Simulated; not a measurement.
# Dielectric response of SrCl2 (110) films, part 2 of 5

Aim: the electronic and static ε of fluorite SrCl2 (110) from films of several thicknesses in a field.

Plane-wave DFT, PBE, built-in PAW (the session's first sound run).

So far. Step 2 (Relaxing the slab, 12 atoms, units 4): The gap is 4.59 eV, with the valence edge 6.28 eV and the conduction edge 1.69 eV under the upper vacuum level. Step 3 (Single point, 12 atoms, units 4, field 0.1 V/Å): The dipole is 0.130 e·Å, and the gap on the mesh 4.376 eV.

### 4. Atoms held, 12 atoms, units 4, field -0.1 V/Å

The input, input.yaml:

```yaml
crystal:
  lattice:
    - [4.93560533, 0.0, 0.0]
    - [0.0, 6.98, 0.0]
    - [0.0, 0.0, 25.403407999]
  atoms:
    - { symbol: Sr, position: [0.5, 0.5, 0.3631354854] }
    - { symbol: Cl, position: [0.0, 0.7427761266, 0.3480411573] }
    - { symbol: Cl, position: [0.0, 0.2572238734, 0.3480411573] }
    - { symbol: Sr, position: [0.0, 0.0, 0.4418076908] }
    - { symbol: Cl, position: [0.5, 0.2477950584, 0.4528329304] }
    - { symbol: Cl, position: [0.5, 0.7522049416, 0.4528329304] }
    - { symbol: Sr, position: [0.5, 0.5, 0.5581923102] }
    - { symbol: Cl, position: [0.0, 0.7477950583, 0.5471670689] }
    - { symbol: Cl, position: [0.0, 0.2522049417, 0.5471670689] }
    - { symbol: Sr, position: [0.0, 0.0, 0.6368645151] }
    - { symbol: Cl, position: [0.5, 0.2427761266, 0.6519588428] }
    - { symbol: Cl, position: [0.5, 0.7572238734, 0.6519588428] }
kpoints:
  mp_grid: { grid: [6, 4, 1] }
hamiltonian:
  xc: pbe
scf:
  occupations: { method: fixed }
  convergence: { dr2_threshold: 1.0e-10 }
efield:
  axis: 3
  dipole_correction: true
  ramp_position: 0.97
  ramp_width: 0.06
  amplitude: -0.1
output:
  write_potential: true
  write_density: true
  volumetric_format: npy
```

Launch:

```console
$ dft run input.yaml --threads 4 --pin off --max-ram 12288MiB --backend cpu --events-out ev --progress --plain --runs-dir out
```

Numbers of over 12 decimals in the logs are rounded to 6 here.

The log of the run:

```text
[...]
Crystal: 12 atoms, lattice volume = 875.161 Å³
Basis set: ecut = 420 eV, 17163 PW (Γ)
Bands: 60, of which v1, the nominal top of the filled ones, is band 48 counted from 1 (47 counted from 0)
Symmetry: 4 space group operations
k-points: 12 of 24
[...]
k-point 0: bands = [... 44 lower, -3.1360, -3.0977, -2.6304, -2.3682, 2.0083, 2.4852, 2.8172, 3.2087, ... 8 higher]
  k-point 1: bands = [... 44 lower, -3.3243, -3.1647, -2.9733, -2.7122, 2.2561, 2.6862, 2.9847, 3.2828, ... 8 higher]
  k-point 2: bands = [... 44 lower, -3.3312, -3.2800, -3.2750, -3.1386, 2.5805, 2.9790, 3.1769, 3.2763, ... 8 higher]
  k-point 11: bands = [... 44 lower, -3.2554, -3.2372, -3.1163, -3.0815, 3.0929, 3.3599, 3.3733, 3.4657, ... 8 higher]
[key lines of the parts left out:]
SCF converged after 11 iterations
Free energy (F): -22841.863642 eV
Fermi energy:    -2.368224 eV
Dipole field:    D = -0.026962 V/Å  (p = -0.130402 e·Å, saw-weighted, corrected)
```

It took 24 s on 4 threads of Arm Neoverse V1, shared host; peak memory 1.6 GiB.

The dipole is -0.130 e·Å, and the gap on the mesh 4.376 eV.

### 5. Response with the atoms held, 12 atoms, units 4

This step: plane-wave DFT, PBE, built-in PAW; response to a field along the normal, atoms held.

The two fields give this film's response with the atoms held: the electronic part.

This step gave:

```
equivalent conductor thickness p/(ε₀AE) : 6.849 Å
distance between the outer atoms        : 7.721 Å
thickness                               : 9.871 Å
```

Local field over the applied field, running mean. From the potentials at -0.1 and 0.1 V/Å; running mean over 2.468 Å, taken twice. The local field over applied field by z:

| z (Å) | local field over applied field |
| --- | --- |
| 4.0 | 0.999 |
| 4.5 | 0.997 |
| 5.0 | 0.991 |
| 5.5 | 0.976 |
| 6.0 | 0.942 |
| 6.5 | 0.881 |
| 7.0 | 0.791 |
| 7.5 | 0.680 |
| 8.0 | 0.565 |
| 8.5 | 0.465 |
| 9.0 | 0.391 |
| 9.5 | 0.350 |
| 10.0 | 0.335 |
| 10.5 | 0.334 |
| 11.0 | 0.339 |
| 11.5 | 0.346 |
| 12.0 | 0.352 |
| 12.5 | 0.354 |
| 13.0 | 0.354 |
| 13.5 | 0.351 |
| 14.0 | 0.345 |
| 14.5 | 0.338 |
| 15.0 | 0.334 |
| 15.5 | 0.336 |
| 16.0 | 0.355 |
| 16.5 | 0.403 |
| 17.0 | 0.482 |
| 17.5 | 0.586 |
| 18.0 | 0.703 |
| 18.5 | 0.811 |
| 19.0 | 0.895 |
| 19.5 | 0.951 |
| 20.0 | 0.980 |
| 20.5 | 0.993 |
| 21.0 | 0.998 |

Electrons, planar mean, per unit field. Table of induced electron density by z:

| z (Å) | induced electron density (e/Å³ per V/Å) |
| --- | --- |
| 4.0 | 1.1e-6 |
| 4.5 | 3.8e-6 |
| 5.0 | 1.3e-5 |
| 5.5 | 4.3e-5 |
| 6.0 | 1.4e-4 |
| 6.5 | 3.8e-4 |
| 7.0 | 0.00100 |
| 7.5 | 0.00219 |
| 8.0 | 0.00306 |
| 8.5 | 0.00171 |
| 9.0 | 8.1e-5 |
| 9.5 | -0.00163 |
| 10.0 | -0.00128 |
| 10.5 | 0.00158 |
| 11.0 | 0.00111 |
| 11.5 | -4.1e-4 |
| 12.0 | -0.00156 |
| 12.5 | -8.8e-4 |
| 13.0 | 0.00123 |
| 13.5 | 0.00145 |
| 14.0 | 7.6e-5 |
| 14.5 | -0.00149 |
| 15.0 | -0.00115 |
| 15.5 | 0.00173 |
| 16.0 | 0.00125 |
| 16.5 | -3.9e-4 |
| 17.0 | -0.00203 |
| 17.5 | -0.00307 |
| 18.0 | -0.00192 |
| 18.5 | -8.4e-4 |
| 19.0 | -3.2e-4 |
| 19.5 | -1.1e-4 |
| 20.0 | -3.5e-5 |
| 20.5 | -1.0e-5 |
| 21.0 | -3.0e-6 |

By hand: between -0.1 and 0.1 V/Å the dipole changes by 0.2608 e·Å, a slope of 1.304 e·Å²/V. A perfect conductor of thickness t has p = ε₀AEt, so t = 180.95 × 1.304 / 34.451 = 6.85 Å (e/ε₀ = 180.95 V·Å, A in Å²).

The induced dipole is that of a conductor 6.85 Å thick.

### 6. Relaxing in the field, 12 atoms, field 0.05 V/Å

This step: plane-wave DFT, PBE, built-in PAW.

Now the atoms may follow the field. A weak field makes forces of meV/Å to tens of meV/Å, so the force tolerance is set well below the usual one.

input.yaml: that of step 4 with these lines changed.

```diff
@@ -30,3 +30,6 @@
   ramp_width: 0.06
-  amplitude: -0.1
+  amplitude: 0.05
+relax:
+  f_tol: 0.0006
+  max_steps: 70
 output:
```

The log of the run:

```text
[...]
Crystal: 12 atoms, lattice volume = 875.161 Å³
Basis set: ecut = 420 eV, 17163 PW (Γ), exchange–correlation on 72×96×360 points (8 copies of the dense FFT grid, shifted against one another)
Bands: 60, of which v1, the nominal top of the filled ones, is band 48 counted from 1 (47 counted from 0)
Symmetry: 4 space group operations
k-points: 12 of 24
[...]
SCF iter   1: F=—  HF=-22843.706101 eV  |F-HF|=—  |Δ(HF+E_count)|=         —  Δρ=1.82e-2  dr2=6.65e0  ethr=3.10e-3  p=0.095 e·Å  D=1.97e-2 V/Å  ΔV_dip=-0.50 eV  dr2_dipole=6.93e-4  V_vac-E_F(+/−)=9.37/8.71 eV  ⟨swp⟩=7.9  Hψ=3151  notcnv=0  defer=109
[...]
SCF iter  11: F=-22841.858588 eV  HF=-22841.858588 eV  |F-HF|=1.64e-10  |Δ(HF+E_count)|=  8.04e-10  Δρ=8.41e-8  dr2=2.85e-11  ethr=1.00e-12  p=0.065 e·Å  D=1.35e-2 V/Å  ΔV_dip=-0.34 eV  dr2_dipole=8.06e-14  V_vac-E_F(+/−)=6.60/5.79 eV  ⟨swp⟩=7.9  Hψ=4395  notcnv=0
SCF 1 converged in 11 iterations: F = -22841.858588 eV  dr2 = 2.85e-11
[...]
relax step   1: F+E_penalty+E_count = -22841.85858757 eV  Δ(F+E_penalty+E_count) = +0.000e0 eV  max|allowed force component| = 4.350e-2 eV/Å  Δτ_max = 0.0000 Å  (11 SCF iters, accepted)
[...]
SCF iter   8: F=-22841.858922 eV  HF=-22841.858922 eV  |F-HF|=6.18e-11  |Δ(HF+E_count)|=  9.90e-10  Δρ=8.24e-8  dr2=4.75e-11  ethr=1.00e-12  p=0.102 e·Å  D=2.10e-2 V/Å  ΔV_dip=-0.53 eV  dr2_dipole=4.88e-13  V_vac-E_F(+/−)=6.56/5.94 eV  ⟨swp⟩=7.9  Hψ=4288  notcnv=0
SCF 2 converged in 8 iterations: F = -22841.858922 eV  dr2 = 4.75e-11
[...]
relax step   2: F+E_penalty+E_count = -22841.85892180 eV  Δ(F+E_penalty+E_count) = -3.342e-4 eV  max|allowed force component| = 3.385e-2 eV/Å  Δτ_max = 0.0100 Å  (8 SCF iters, accepted)
SCF iter   1: F=—  HF=-22841.859074 eV  |F-HF|=—  |Δ(HF+E_count)|=         —  Δρ=6.65e-5  dr2=2.37e-4  ethr=2.77e-6  p=0.102 e·Å  D=2.10e-2 V/Å  ΔV_dip=-0.53 eV  dr2_dipole=1.48e-4  V_vac-E_F(+/−)=6.57/5.94 eV  ⟨swp⟩=5.8  Hψ=1499  notcnv=0  defer=120
[...]
SCF iter   8: F=-22841.859163 eV  HF=-22841.859163 eV  |F-HF|=4.00e-11  |Δ(HF+E_count)|=  1.67e-10  Δρ=3.69e-8  dr2=9.05e-12  ethr=1.00e-12  p=0.088 e·Å  D=1.81e-2 V/Å  ΔV_dip=-0.46 eV  dr2_dipole=1.70e-13  V_vac-E_F(+/−)=6.59/5.89 eV  ⟨swp⟩=6.1  Hψ=3601  notcnv=0
SCF 3 converged in 8 iterations: F = -22841.859163 eV  dr2 = 9.05e-12
relax step   3: F+E_penalty+E_count = -22841.85916333 eV  Δ(F+E_penalty+E_count) = -2.415e-4 eV  max|allowed force component| = 2.139e-3 eV/Å  Δτ_max = 0.0043 Å  (8 SCF iters, accepted)
[...]
relax step   4: F+E_penalty+E_count = -22841.85916536 eV  Δ(F+E_penalty+E_count) = -2.036e-6 eV  max|allowed force component| = 1.023e-3 eV/Å  Δτ_max = 0.0004 Å  (5 SCF iters, accepted)
SCF iter   1: F=—  HF=-22841.859166 eV  |F-HF|=—  |Δ(HF+E_count)|=         —  Δρ=4.91e-6  dr2=4.56e-7  ethr=4.46e-9  p=0.088 e·Å  D=1.81e-2 V/Å  ΔV_dip=-0.46 eV  dr2_dipole=3.41e-8  V_vac-E_F(+/−)=6.59/5.89 eV  ⟨swp⟩=4.2  Hψ=1606  notcnv=0  defer=110
[...]
SCF iter   5: F=-22841.859166 eV  HF=-22841.859166 eV  |F-HF|=3.27e-11  |Δ(HF+E_count)|=  3.93e-10  Δρ=8.25e-8  dr2=4.31e-11  ethr=1.00e-12  p=0.088 e·Å  D=1.82e-2 V/Å  ΔV_dip=-0.46 eV  dr2_dipole=7.04e-13  V_vac-E_F(+/−)=6.59/5.89 eV  ⟨swp⟩=7.5  Hψ=4204  notcnv=0
SCF 5 converged in 5 iterations: F = -22841.859166 eV  dr2 = 4.31e-11
relax step   5: F+E_penalty+E_count = -22841.85916587 eV  Δ(F+E_penalty+E_count) = -5.066e-7 eV  max|allowed force component| = 4.351e-5 eV/Å  Δτ_max = 0.0003 Å  (5 SCF iters, accepted)
NSCF: frozen V_eff on 12 k-points
the search or the solves at the SCF's close seem to have found levels that the self-consistency loop had missed (the run counts 2). By its estimate they hold under 1e-12 electrons; where the run keeps them, the occupations were computed again with them
[...]
SCF converged after 5 iterations
[...]
Free energy (F): -22841.859166 eV
[...]
Internal energy: -22841.859166 eV  (E = F + TS)
E sigma→0 (E₀):  -22841.859166 eV
Fermi energy:    -2.481334 eV
Dipole field:    D = 0.018165 V/Å  (p = 0.087852 e·Å, saw-weighted, corrected)
Work function:   not extracted (applied field tilts the vacuum); planar V_es + V_field profile in the machine report
[...]
--- Forces (eV/Å), atoms counted from 1 ---
  atom   1  Sr     0.00000000     0.00000000    -0.00002238
  atom   2  Cl     0.00000000    -0.00000070    -0.00001389
  atom   3  Cl     0.00000000     0.00000070    -0.00001389
  atom   4  Sr     0.00000000     0.00000000     0.00004311
  atom   5  Cl     0.00000000    -0.00001994     0.00000616
  atom   6  Cl     0.00000000     0.00001994     0.00000616
  atom   7  Sr     0.00000000     0.00000000    -0.00001761
  atom   8  Cl     0.00000000     0.00002180    -0.00001490
  atom   9  Cl     0.00000000    -0.00002180    -0.00001490
  atom  10  Sr     0.00000000     0.00000000     0.00002268
  atom  11  Cl     0.00000000    -0.00001081     0.00000733
  atom  12  Cl     0.00000000     0.00001081     0.00000733
  max |Σ_I F_I| component: 4.81e-6 eV/Å
--- Band table (eV; the first three rows and the last of 12) ---
  k-point 0: bands = [... 44 lower, -3.1908, -3.1173, -2.5168, -2.4813, 2.0859, 2.4325, 2.8419, 3.2378, ... 8 higher]
  k-point 1: bands = [... 44 lower, -3.3070, -3.2256, -2.8610, -2.8246, 2.3639, 2.6007, 3.0107, 3.3236, ... 8 higher]
  k-point 2: bands = [... 44 lower, -3.3784, -3.3584, -3.2551, -3.2271, 2.7413, 2.8404, 3.2807, 3.3121, ... 8 higher]
  k-point 11: bands = [... 44 lower, -3.2041, -3.1984, -3.1823, -3.1643, 3.2380, 3.3271, 3.3879, 3.3898, ... 8 higher]
--- Relaxed structure (5 steps of the walk, 5 accepted, 0 SCFs on fresh bases) ---
  F+E_penalty+E_count = -22841.85916587 eV   max|allowed force component| = 4.351e-5 eV/Å
  atoms:
    - { symbol: Sr, position: [0.500000, 0.5, 0.363352] }
    - { symbol: Cl, position: [0, 0.742792, 0.347973] }
    - { symbol: Cl, position: [0, 0.257208, 0.347973] }
    - { symbol: Sr, position: [0, 0, 0.442019] }
    - { symbol: Cl, position: [0.500000, 0.247708, 0.452787] }
    - { symbol: Cl, position: [0.500000, 0.752292, 0.452787] }
    - { symbol: Sr, position: [0.500000, 0.5, 0.558347] }
    - { symbol: Cl, position: [0, 0.747956, 0.547120] }
    - { symbol: Cl, position: [0, 0.252044, 0.547120] }
    - { symbol: Sr, position: [0, 0, 0.637003] }
    - { symbol: Cl, position: [0.500000, 0.242730, 0.651759] }
    - { symbol: Cl, position: [0.500000, 0.757270, 0.651759] }
```

Wall time 66 s (4 threads); peak memory 1.5 GiB.

Relaxation path:

| step | energy less that of the first step (eV) | largest force component (eV/Å) |
| --- | --- | --- |
| 1 | 0.0000 | 0.0435 |
| 2 | -0.0003 | 0.0338 |
| 3 | -0.0006 | 0.0021 |
| 4 | -0.0006 | 0.0010 |
| 5 | -0.0006 | 0.0000 |

Forces are held to the 4 operations that the run works with; a distortion that breaks them can't arise in this run.

The relaxed structure:

```xyz
12
Lattice="4.9356 0.0000 0.0000 0.0000 6.9800 0.0000 0.0000 0.0000 25.4034" Properties=species:S:1:pos:R:3
Sr    2.4678    3.4900    9.2304
Cl    0.0000    5.1847    8.8397
Cl    0.0000    1.7953    8.8397
Sr    0.0000    0.0000   11.2288
Cl    2.4678    1.7290   11.5023
Cl    2.4678    5.2510   11.5023
Sr    2.4678    3.4900   14.1839
Cl    0.0000    5.2207   13.8987
Cl    0.0000    1.7593   13.8987
Sr    0.0000    0.0000   16.1821
Cl    2.4678    1.6943   16.5569
Cl    2.4678    5.2857   16.5569
```

Numbers from this step:

* gap on the k-mesh: 4.567 eV
* dipole along the normal: 0.08785 e·Å

The relaxation took 5 steps and lowered the energy by 5.8e-4 eV; the largest force on the free atoms ends at 4.4e-5 eV/Å.

The dipole is 0.0879 e·Å, and the gap on the mesh 4.567 eV.

### 7. Relaxing in the field, 12 atoms, field -0.05 V/Å

The opposite sign, again from the field-free geometry; the difference of the two cancels what relaxes without a field.

input.yaml: that of step 6 with these lines changed.

```diff
@@ -30,3 +30,3 @@
   ramp_width: 0.06
-  amplitude: 0.05
+  amplitude: -0.05
 relax:
```

The log of the run:

```text
[...]
Crystal: 12 atoms, lattice volume = 875.161 Å³
Basis set: ecut = 420 eV, 17163 PW (Γ), exchange–correlation on 72×96×360 points (8 copies of the dense FFT grid, shifted against one another)
Bands: 60, of which v1, the nominal top of the filled ones, is band 48 counted from 1 (47 counted from 0)
Symmetry: 4 space group operations
k-points: 12 of 24
[...]
- { symbol: Cl, position: [0.500000, 0.247956, 0.452880] }
    - { symbol: Cl, position: [0.500000, 0.752044, 0.452880] }
    - { symbol: Sr, position: [0.500000, 0.5, 0.557981] }
    - { symbol: Cl, position: [0, 0.747708, 0.547213] }
    - { symbol: Cl, position: [0, 0.252292, 0.547213] }
    - { symbol: Sr, position: [0, 0, 0.636648] }
    - { symbol: Cl, position: [0.500000, 0.242792, 0.652027] }
    - { symbol: Cl, position: [0.500000, 0.757208, 0.652027] }
[key lines of the parts left out:]
SCF converged after 5 iterations
Free energy (F): -22841.859166 eV
Fermi energy:    -2.481335 eV
Dipole field:    D = -0.018165 V/Å  (p = -0.087852 e·Å, saw-weighted, corrected)
```

It took 66 s on 4 threads; peak memory 1.5 GiB; 4.3 min of CPU time.

The steps of the relaxation:

| step | energy less that of the first step (eV) | largest force component (eV/Å) |
| --- | --- | --- |
| 1 | 0.0000 | 0.0435 |
| 2 | -0.0003 | 0.0338 |
| 3 | -0.0006 | 0.0021 |
| 4 | -0.0006 | 0.0010 |
| 5 | -0.0006 | 0.0000 |

Forces are held to the 4 operations that the run works with; a distortion that breaks them can't arise in this run.

The relaxation took 5 steps and lowered the energy by 5.8e-4 eV; the largest force on the free atoms ends at 4.3e-5 eV/Å.

The dipole is -0.0879 e·Å, and the gap on the mesh 4.567 eV.

### 8. Response with the atoms relaxed, 12 atoms, units 4

This step: plane-wave DFT, PBE, built-in PAW; response to a field along the normal, atoms relaxed.

The two relaxed runs give the static response.

This step gave:

- equivalent conductor thickness p/(ε₀AE): 9.229 Å
- distance between the outer atoms: 7.717 Å

Local field over the applied field, running mean. From the potentials at -0.05 and 0.05 V/Å; running mean over 2.468 Å, taken twice. Table of local field over applied field by z:

z (Å), local field over applied field and a bar from the least value:
```
      4.0      0.999 ##############################
      4.5      0.997 ##############################
      5.0      0.989 ##############################
      5.5      0.962 #############################
      6.0      0.895 ###########################
      6.5      0.859 ##########################
      7.0      0.784 ########################
      7.5      0.614 ###################
      8.0      0.474 ###############
      8.5      0.413 ##############
      9.0      0.194 #######
      9.5     -0.002 ##
     10.0      0.013 ##
     10.5     -0.001 ##
     11.0     -0.073 
     11.5      0.096 #####
     12.0      0.262 #########
     12.5      0.220 ########
     13.0      0.227 ########
     13.5      0.250 #########
     14.0      0.047 ###
     14.5     -0.068 
     15.0      0.009 ##
     15.5      0.007 ##
     16.0      0.017 ###
     16.5      0.249 #########
     17.0      0.429 ##############
     17.5      0.492 ################
     18.0      0.649 ####################
     18.5      0.808 #########################
     19.0      0.864 ##########################
     19.5      0.908 ###########################
     20.0      0.970 #############################
     20.5      0.991 ##############################
     21.0      0.997 ##############################
```

The induced dipole is that of a conductor 9.23 Å thick.

### 9. Relaxing the slab, 18 atoms, units 6

This step: plane-wave DFT, PBE, built-in PAW.

System of this step: SrCl2 (110), 6 units. The cell holds 18 atoms: 6 Sr and 12 Cl. Cell: a = 4.936 Å, b = 6.980 Å, c = 30.339 Å, α = 90.0°, β = 90.0°, γ = 90.0°. It derives from SrCl2 (fluorite SrCl2). Vacuum lies along c.

The next thickness, treated alike, so that differences show the interior and the faces cancel.

The input, input.yaml:

```yaml
crystal:
  lattice:
    - [4.93560533, 0.0, 0.0]
    - [0.0, 6.98, 0.0]
    - [0.0, 0.0, 30.3390133317]
  atoms:
    - { symbol: Sr, position: [0.5, 0.5, 0.2966477486] }
    - { symbol: Cl, position: [0.0, 0.75, 0.2966477486] }
    - { symbol: Cl, position: [0.0, 0.25, 0.2966477486] }
    - { symbol: Sr, position: [0.0, 0.0, 0.3779886492] }
    - { symbol: Cl, position: [0.5, 0.25, 0.3779886492] }
    - { symbol: Cl, position: [0.5, 0.75, 0.3779886492] }
    - { symbol: Sr, position: [0.5, 0.5, 0.4593295497] }
    - { symbol: Cl, position: [0.0, 0.75, 0.4593295497] }
    - { symbol: Cl, position: [0.0, 0.25, 0.4593295497] }
    - { symbol: Sr, position: [0.0, 0.0, 0.5406704503] }
    - { symbol: Cl, position: [0.5, 0.25, 0.5406704503] }
    - { symbol: Cl, position: [0.5, 0.75, 0.5406704503] }
    - { symbol: Sr, position: [0.5, 0.5, 0.6220113508] }
    - { symbol: Cl, position: [0.0, 0.75, 0.6220113508] }
    - { symbol: Cl, position: [0.0, 0.25, 0.6220113508] }
    - { symbol: Sr, position: [0.0, 0.0, 0.7033522514] }
    - { symbol: Cl, position: [0.5, 0.25, 0.7033522514] }
    - { symbol: Cl, position: [0.5, 0.75, 0.7033522514] }
kpoints:
  mp_grid: { grid: [6, 4, 1] }
hamiltonian:
  xc: pbe
scf:
  occupations: { method: fixed }
  convergence: { dr2_threshold: 1.0e-09 }
efield:
  axis: 3
  dipole_correction: true
  ramp_position: 0.97
  ramp_width: 0.06
relax:
  f_tol: 0.003
  max_steps: 100
output:
  eigenvalues: true
  write_potential: true
  write_density: true
  volumetric_format: npy
  elf: true
```

The log of the run:

```text
[...]
Crystal: 18 atoms, lattice volume = 1045.195 Å³
Basis set: ecut = 420 eV, 20455 PW (Γ), exchange–correlation on 72×96×432 points (8 copies of the dense FFT grid, shifted against one another)
Bands: 90, of which v1, the nominal top of the filled ones, is band 72 counted from 1 (71 counted from 0)
Symmetry: 4 space group operations
k-points: 12 of 24
[...]
- { symbol: Cl, position: [0.500000, 0.748753, 0.542309] }
    - { symbol: Sr, position: [0.500000, 0.500000, 0.629754] }
    - { symbol: Cl, position: [0, 0.748071, 0.622722] }
    - { symbol: Cl, position: [0, 0.251929, 0.622722] }
    - { symbol: Sr, position: [0, -1.2560763493616103e-18, 0.698089] }
    - { symbol: Cl, position: [0.500000, 0.243235, 0.709545] }
    - { symbol: Cl, position: [0.500000, 0.756765, 0.709545] }
[key lines of the parts left out:]
SCF converged after 6 iterations
Free energy (F): -34263.281416 eV
Fermi energy:    -1.475377 eV
Dipole field:    D = 0.000000 V/Å  (p = 0.000001 e·Å, saw-weighted, corrected)
Work function:   Φ+ = 6.2047 eV   Φ− = 6.2047 eV
```

The job ended after 4.1 min (4 threads; peak memory 2.4 GiB).

The steps of the relaxation:

| step | energy less that of the first step (eV) | largest force component (eV/Å) |
| --- | --- | --- |
| 1 | 0.0000 | 0.8998 |
| 2 | -0.2909 | 0.3235 |
| 3 | -0.3375 | 0.1336 |
| 4 | -0.3487 | 0.0430 |
| 5 | -0.3508 | 0.0057 |
| 6 | -0.3509 | 0.0023 |

The run keeps the 4 symmetry operations that it works with, so distortions that break them were not tested.

The atoms that moved most (Å):

| atom | dx | dy | dz | length |
| --- | --- | --- | --- | --- |
| Sr4 | 0.000 | 0.000 | -0.235 | 0.235 |
| Sr13 | 0.000 | 0.000 | 0.235 | 0.235 |
| Cl17 | 0.000 | -0.047 | 0.188 | 0.194 |
| Cl18 | 0.000 | 0.047 | 0.188 | 0.194 |
| Cl2 | 0.000 | -0.047 | -0.188 | 0.194 |
| Cl3 | 0.000 | 0.047 | -0.188 | 0.194 |
| Sr16 | 0.000 | 0.000 | -0.160 | 0.160 |
| Sr1 | 0.000 | 0.000 | 0.160 | 0.160 |

The relaxation took 6 steps and lowered the energy by 0.35 eV; the largest force on the free atoms ends at 0.0023 eV/Å.

The gap is 4.59 eV, with the valence edge 6.20 eV and the conduction edge 1.61 eV under the upper vacuum level.

(Continued in part 3 of 5.)

[Logs are printed without paths, hosts, clocks, repeated set-up lines and the standing remarks that a program may print on its own settings, such as how far it seeks lower states.]

[Hosts, paths, dates, database ids (printed as entryN), source tags and the programs' standing remarks are cut or masked in the printed files.]

[Maps of the electrostatic potential energy from the program leave out the sawtooth potential of an applied field or a dipole correction, so their vacuum need not be flat; planar profiles and work functions include it.]
